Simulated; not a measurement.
# Phonons of Au-Ag-Au stack of (111) layers

The plan: relax Au-Ag-Au stack of (111) layers, check its phonons, and, if the lattice is stable, compute its Eliashberg function and ρ(T).

Main program and level: unnamed code; DFT PBE, scalar-relativistic, plane waves, PAW; PAW set soft_1.

This is a report of a sequence of runs, with most program output left out.

### Step 1. The structure

The cell holds 3 atoms: 2 Au and 1 Ag. Cell: a = 2.892 Å, b = 2.892 Å, c = 15.723 Å, α = 90.0°, β = 90.0°, γ = 120.0°. Vacuum lies along c.

### Step 2. Relaxation

Lattice constant and positions set the bands and the force constants, so the cell is relaxed first.

Contents of input.yaml:

```yaml
crystal:
  lattice:
    - [2.89207, 0.0, 0.0]
    - [-1.44603, 2.5046, 0.0]
    - [0.0, 0.0, 15.72273]
  atoms:
    - { symbol: Au, position: [0.0, 0.0, 0.34981213] }
    - { symbol: Ag, position: [0.33333333, 0.66666667, 0.5] }
    - { symbol: Au, position: [0.66666667, 0.33333333, 0.65018787] }
  periodic: [true, true, false]
kpoints:
  mp_grid: { grid: [12, 12, 1] }
hamiltonian:
  xc: pbe
  pseudopotentials: { kind: paw, paw: { folder: soft_1 } }
scf:
  occupations: { method: gaussian, width: 0.1 }
output:
  forces: true
  stress: true
  eigenvalues: true
  write_density: true
  write_potential: true
  elf: true
  volumetric_format: npy
relax:
  adjacent_minimum: "off"
  f_tol: 0.005
  max_steps: 80
  cell: { stress_2d_tol: 0.02 }
```

Command:

```console
$ dft run input.yaml --threads 8 --pin off --max-ram 20480MiB --backend cpu --events-out ev --progress --plain --runs-dir out
```

Elapsed: 22 s, on 8 threads of Arm Neoverse N1, shared host; peak memory 0.8 GiB; 2.7 min of CPU time.

Relaxation path:

| step | energy less that of the first step (eV) | largest force component (eV/Å) | volume (Å³) |
| --- | --- | --- | --- |
| 1 | 0.0000 | 0.2341 | 240.81 |
| 2 | -0.0585 | 0.0222 | 233.89 |
| 3 | -0.0468 | 0.0170 | 225.59 |
| 4 | -0.0629 | 0.0025 | 231.32 |
| 5 | -0.0629 | 0.0010 | 231.06 |
| 6* | -0.0620 | 0.0010 | 231.06 |

Relaxation steps marked * repeat the geometry before them on a plane-wave basis chosen anew for their cell, so energy and pressure can jump there. Relaxation step 3 was tried and not accepted.

The run keeps the 12 symmetry operations that it works with, so distortions that break them were not tested.

| cell as run | before | after | change |
| --- | --- | --- | --- |
| a (Å) | 2.892 | 2.833 | -2.0 % |
| b (Å) | 2.892 | 2.833 | -2.0 % |

The atoms that moved most (Å, along periodic axes as changes of fractional coordinates times the final cell, across vacuum about the mean position):

```csv
atom,dx,dy,dz,length
Au3,0.000,0.000,0.146,0.146
Au1,0.000,0.000,-0.146,0.146
```

Final coordinates:

```xyz
3
Lattice="2.8329 0.0000 0.0000 -1.4164 2.4533 0.0000 0.0000 0.0000 33.2455" Properties=species:S:1:pos:R:3
Au    0.0000    0.0000    5.3539
Ag    0.0000    1.6356    7.8614
Au    1.4164    0.8178   10.3688
```

Numbers from this step:

```
metallic on mesh  : yes
gap on the k-mesh : 0 eV
```

Valence density in the ca plane at fractional y = 0.333, with atoms of Au within 0.2 Å of it. It is the smooth field of the valence electrons, not physical close to the nuclei.

Ten steps, logarithmic in the rise over the least value, from '0' (0 e/Å³) to '9' (13 e/Å³), each cell a mean:
```
00000000000012332111222212367753100000000000
00000000000011222111111112589974100000000000
00000000000011221111111112589985200000000000
00000000000012222111122112479874100000000000
00000000000012333211233212356652100000000000
00000000000123554212344321233321000000000000
00000000000124554222355321122221000000000000
00000000000123443212344321234331000000000000
```
Columns run along c (16.0 Å, from fractional 0.00 to 0.48 of the cell), rows up along a (2.8 Å). Atoms in or near the plane, at fractional coordinates: Au at (0.31, 0.67).

Electrostatic potential energy in the ca plane at fractional y = 0.333, with atoms of Au within 0.2 Å of it. With pseudopotentials it is smooth inside the atoms' cores, unlike the true potential.

Values in eV, 5 rows by 16 columns, each cell a mean:
```
  0   0   0   0  -3  -8  -3  -6  -6 -13 -42 -14  -1   0   0   0
  0   0   0   0  -1  -3  -2  -3  -4 -21 -46 -22  -1   0   0   0
  0   0   0   0  -3  -8  -3  -6  -6 -13 -42 -14  -1   0   0   0
  0   0   0   0  -6 -24  -7 -15 -15  -4 -11  -3   0   0   0   0
  0   0   0   0  -6 -24  -7 -15 -15  -4 -11  -3   0   0   0   0
```
Columns run along c (16.0 Å, from fractional 0.00 to 0.48 of the cell; values clipped at the 3rd and 97th percentile), rows up along a (2.8 Å). Atoms in or near the plane, at fractional coordinates: Au at (0.31, 0.67).

ELF in the ca plane at fractional y = 0.333, with atoms of Au within 0.2 Å of it. It is the smooth field of the valence electrons, not physical close to the nuclei.

Values, 5 rows by 16 columns, each cell a mean:
```
0.00 0.00 0.01 0.06 0.20 0.25 0.17 0.16 0.17 0.31 0.51 0.34 0.11 0.01 0.00 0.00
0.00 0.00 0.01 0.05 0.17 0.22 0.14 0.15 0.17 0.37 0.69 0.40 0.13 0.01 0.00 0.00
0.00 0.00 0.01 0.06 0.20 0.25 0.17 0.16 0.17 0.31 0.51 0.34 0.11 0.01 0.00 0.00
0.00 0.00 0.01 0.08 0.26 0.38 0.22 0.25 0.25 0.18 0.28 0.21 0.06 0.01 0.00 0.00
0.00 0.00 0.01 0.08 0.26 0.38 0.22 0.25 0.25 0.18 0.28 0.21 0.06 0.01 0.00 0.00
```
Columns run along c (16.0 Å, from fractional 0.00 to 0.48 of the cell), rows up along a (2.8 Å). Atoms in or near the plane, at fractional coordinates: Au at (0.31, 0.67).

The relaxation ends with a largest force component of 9.9e-4 eV/Å.

### Step 3. Relaxing tightly for phonons

Phonons are second derivatives about the minimum, so the remaining forces must be small: the thresholds are tightened.

input.yaml, the sections that differ from step 2:

```yaml
crystal:
  lattice:
    - [2.8328754889, -2.8277e-06, 0.0]
    - [-1.4164352956, 2.453343553, 0.0]
    - [0.0, 0.0, 33.2454533171]
  atoms:
    - { symbol: Au, position: [0.0, 0.0, 0.1610427597] }
    - { symbol: Ag, position: [0.3333333333, 0.6666666667, 0.2364643648] }
    - { symbol: Au, position: [0.6666666667, 0.3333333333, 0.3118859698] }
  periodic: [true, true, false]
scf:
  occupations: { method: methfessel_paxton, width: 0.2 }
relax:
  adjacent_minimum: "off"
  f_tol: 0.001
  max_steps: 60
  cell: { stress_2d_tol: 0.002 }
# kpoints, hamiltonian, output: as in step 2
```

Run time: 17 s. Hardware: 8 threads; peak memory 0.79 GiB.

Little changed from the start: no atom moved by 0.005 Å and no cell edge by 0.1 %.

ELF in the ca plane at fractional y = 0.333, with atoms of Au within 0.2 Å of it. It is the smooth field of the valence electrons, not physical close to the nuclei.

Ten even steps from '0' (0.00) to '9' (0.76), each cell a mean:
```
00000000001223333211222212456654321000000000
00000000001122322211122223568865321000000000
00000000000122322111122223579965321000000000
00000000001122332211122223567765321000000000
00000000001233333211222212355554311000000000
00000000001234554322344321233332210000000000
00000000001234554322344321223322110000000000
00000000001234444321244312234433210000000000
```
Columns run along c (16.0 Å, from fractional 0.00 to 0.48 of the cell), rows up along a (2.8 Å). Atoms in or near the plane, at fractional coordinates: Au at (0.31, 0.67).

Valence density in the ca plane at fractional y = 0.333, with atoms of Au within 0.2 Å of it. It is the smooth field of the valence electrons, not physical close to the nuclei.

Ten steps, logarithmic in the rise over the least value, from '0' (0 e/Å³) to '9' (13 e/Å³), each cell a mean:
```
00000000000012332111222212357753100000000000
00000000000011222111111112589974200000000000
00000000000011221111111112589985200000000000
00000000000012222111122112479874100000000000
00000000000012333211233212356652100000000000
00000000000123554212344321233321000000000000
00000000000124554222355321122221000000000000
00000000000123443212344321234331000000000000
```
Columns run along c (16.0 Å, from fractional 0.00 to 0.48 of the cell), rows up along a (2.8 Å). Atoms in or near the plane, at fractional coordinates: Au at (0.31, 0.67).

Electrostatic potential energy in the ca plane at fractional y = 0.333, with atoms of Au within 0.2 Å of it. With pseudopotentials it is smooth inside the atoms' cores, unlike the true potential.

Ten even steps from '0' (-46 eV) to '9' (0 eV), each cell a mean:
```
99999999999998778999877899731147999999999999
99999999999999989999988998500005999999999999
99999999999999999999999998400005899999999999
99999999999999889999988998500016999999999999
99999999999998778999877899742258999999999999
99999999999987446898755789987789999999999999
99999999999986335898644689998899999999999999
99999999999987546898755789876689999999999999
```
Columns run along c (16.0 Å, from fractional 0.00 to 0.48 of the cell; values clipped at the 3rd and 97th percentile), rows up along a (2.8 Å). Atoms in or near the plane, at fractional coordinates: Au at (0.31, 0.67).

### Step 4. Phonons by linear response: q 2×2×1, k 6×6×1

Before any scattering is computed, the phonons show whether the structure is a minimum.

Contents of input.yaml:

```yaml
crystal:
  lattice:
    - [2.8322395931, -2.8271e-06, 0.0]
    - [-1.4161173483, 2.4527928508, 0.0]
    - [0.0, 0.0, 33.2454533171]
  atoms:
    - { symbol: Au, position: [0.0, 0.0, 0.1609911981] }
    - { symbol: Ag, position: [0.3333333333, 0.6666666667, 0.2364643648] }
    - { symbol: Au, position: [0.6666666667, 0.3333333333, 0.3119375315] }
  periodic: [true, true, false]
kpoints:
  mp_grid: { grid: [6, 6, 1] }
hamiltonian:
  xc: pbe
  pseudopotentials: { kind: paw, paw: { folder: soft_1 } }
scf:
  occupations: { method: methfessel_paxton, width: 0.2 }
output:
  eigenvalues: true
phonons:
  method: dfpt
  qmesh: [2, 2, 1]
  temperatures: { t_max: 1000, t_step: 50 }
  qpath:
    path:
      - [0.0, 0.0, 0.0]
      - [0.5, 0.0, 0.0]
      - [0.33333333, 0.33333333, 0.0]
      - [0.0, 0.0, 0.0]
    npoints: 10
```

The job ended after 68 s (8 threads; peak memory 1.2 GiB; 8.3 min of CPU time).

This step gave:

```
zero point energy                                                              : 0.04857 eV/cell
share of imaginary modes in the plain interpolation between solved wavevectors : 0.0045
highest frequency, solved or plainly interpolated                              : 179.5 cm⁻¹
```

Solved on the 2×2×1 mesh alone; all other wavevectors are interpolated. The phonon branches at the labelled points (cm⁻¹):

```csv
point,branch 1,branch 2,branch 3,branch 4,branch 5,branch 6,branch 7,branch 8,branch 9
Γ,0,0,0,16,16,27,45,45,118
halfway,22,40,49,53,71,94,104,115,130
M,47,48,69,72,81,92,146,150,180
halfway,48,49,74,90,96,115,139,144,172
K,51,51,70,120,122,122,129,151,151
halfway,26,43,64,65,85,95,112,119,139
Γ,0,0,0,16,16,27,45,45,118
```

The modes has structure finer than the step of the table below, so its rows give means over 10 cm⁻¹, whole bins alone (the curve runs from -18.6 to 194 cm⁻¹). Peaks (cm⁻¹: height): Ag 49.7: 0.0122, 75.2: 0.0430, 92.6: 0.0510, 112.7: 0.0394, 163.6: 0.0312; Au 48.4: 0.145, 73.8: 0.0723, 92.6: 0.0489, 136.8: 0.0638.

Phonopy on the run's constants, 21x21x1 mesh, Gaussian sigma 2.0 cm⁻¹. Modes against wavenumber; means over each step; values in 1/cm⁻¹/cell:

```csv
wavenumber (cm⁻¹),Ag,Au
-10,7.6e-4,0.00291
0,8.0e-4,0.00287
10,0.00186,0.00689
20,0.00384,0.0179
30,0.00513,0.0379
40,0.00624,0.0671
50,0.0102,0.101
60,0.00842,0.0364
70,0.0236,0.0588
80,0.0317,0.0368
90,0.0452,0.0408
100,0.0230,0.0247
110,0.0263,0.0235
120,0.0195,0.0244
130,0.0135,0.0463
140,0.0129,0.0551
150,0.0109,0.0159
160,0.0241,3.8e-4
170,0.0230,4.1e-4
180,0.00890,1.8e-4
```

No LO-TO term; unit eigenvectors of the mass-weighted matrix. The modes at Γ (shares of kinetic energy by element, %):

```csv
mode,frequency (cm⁻¹),symmetry,Au %,Ag %
1,0.0,unnamed,79,21
2,0.0,unnamed,79,21
3,0.0,unnamed,79,21
4,15.5,Eg,100,0
5,15.5,Eg,100,0
6,27.1,A1g,100,0
7,44.7,Eu,21,79
8,44.7,Eu,21,79
9,117.6,A2u,21,79
```

Displacements in mode 5 (15.5 cm⁻¹), the largest set to 1:
```
Au1  0.03  1.00  0.00
Ag2  0.00  0.00  0.00
Au3 -0.03 -1.00  0.00
```

Displacements in mode 6 (27.1 cm⁻¹), the largest set to 1:
```
Au1  0.00  0.00  1.00
Ag2  0.00  0.00  0.00
Au3  0.00  0.00 -1.00
```

Among the solved wavevectors the lowest mode, translations apart, is 15.5 cm⁻¹, so these are real on this k mesh.

### Step 5. Coupling and resistivity: q 3×3×1, k 9×9×1, scattering 18×18×1

Phonons, couplings and the Boltzmann equation in one run.

input.yaml: that of step 4 with these lines changed.

```diff
@@ -11,3 +11,3 @@
 kpoints:
-  mp_grid: { grid: [6, 6, 1] }
+  mp_grid: { grid: [9, 9, 1] }
 hamiltonian:
@@ -21,3 +21,3 @@
   method: dfpt
-  qmesh: [2, 2, 1]
+  qmesh: [3, 3, 1]
   temperatures: { t_max: 1000, t_step: 50 }
@@ -30 +30,4 @@
     npoints: 10
+  electrical_resistivity:
+    mesh: [18, 18, 1]
+    temperatures: [20.0, 50.0, 77.0, 100.0, 150.0, 200.0, 300.0, 400.0, 600.0, 800.0]
```

The job ended after 5 min (8 threads; peak memory 3.3 GiB).

The run ended with an error.

The program's message: “electrical resistivity: the phonon self-energy gives or leaves a mode of imaginary frequency on the scattering mesh, on its own coarse k mesh or nearer the zone's centre than that mesh's first points: …”

The self-energy step leaves a mode imaginary somewhere between the solved wavevectors, and the run stops; that can be an artefact of the interpolation at long waves.

### Step 6. Coupling and resistivity: phonons by Fourier interpolation alone

The run is repeated with Fourier-interpolated phonons, which need no self-energy step.

input.yaml: that of step 5 with these lines changed.

```diff
@@ -33 +33,2 @@
     temperatures: [20.0, 50.0, 77.0, 100.0, 150.0, 200.0, 300.0, 400.0, 600.0, 800.0]
+  electron_occupations: "off"
```

Elapsed: 4.2 min, on 8 threads; peak memory 2 GiB.

The run ended with an error.

The program's message: “electrical resistivity: the mode of lowest frequency at the wavevector [0.0000, 0.0556, 0.0000] is imaginary, -1.17 cm⁻¹ (written negative): every mode at the wavevectors of the force constants' own s …”

The run stops because a mode is imaginary on the scattering mesh, where no scattering rate is defined; denser k meshes, other smearings and, between solved wavevectors, finer q meshes show whether the instability is real.

### Step 7. Resistivity: q 6×6×1, k 18×18×1, scattering 24×24×1

The next rung changes the q mesh, which sets the reach of the force constants and couplings; the k mesh of the density and its response; the scattering mesh, which samples the Fermi surface.

input.yaml: that of step 6 with these lines changed.

```diff
@@ -11,3 +11,3 @@
 kpoints:
-  mp_grid: { grid: [9, 9, 1] }
+  mp_grid: { grid: [18, 18, 1] }
 hamiltonian:
@@ -21,3 +21,3 @@
   method: dfpt
-  qmesh: [3, 3, 1]
+  qmesh: [6, 6, 1]
   temperatures: { t_max: 1000, t_step: 50 }
@@ -31,4 +31,3 @@
   electrical_resistivity:
-    mesh: [18, 18, 1]
+    mesh: [24, 24, 1]
     temperatures: [20.0, 50.0, 77.0, 100.0, 150.0, 200.0, 300.0, 400.0, 600.0, 800.0]
-  electron_occupations: "off"
```

Wall time 46 min (8 threads); peak memory 5.3 GiB.

The run ended with an error.

The program's message: “electrical resistivity: the phonon self-energy gives or leaves a mode of imaginary frequency on the scattering mesh, on its own coarse k mesh or nearer the zone's centre than that mesh's first points: …”

The self-energy step leaves a mode imaginary somewhere between the solved wavevectors, and the run stops; that can be an artefact of the interpolation at long waves.

### Step 8. Results

* phonon run of the rows without a label of their own: PBE, q 2×2×1, k 6×6×1
* softest mode on the q mesh: 15.5 cm⁻¹ at q = (0, 0, 0)
* highest frequency, solved or plainly interpolated: 180 cm⁻¹

**Reading.** No coupling constant or resistivity was obtained: the scattering run stopped at an imaginary mode. Spin–orbit coupling, left out here, matters for Au. The structure was built by hand as an ordered model, and its stability against other phases was not tested.

[Logs are printed without paths, hosts, clocks, repeated set-up lines and the standing remarks that a program may print on its own settings, such as how far it seeks lower states.]

[Hosts, paths, dates, database ids (printed as entryN), source tags and the programs' standing remarks are cut or masked in the printed files.]
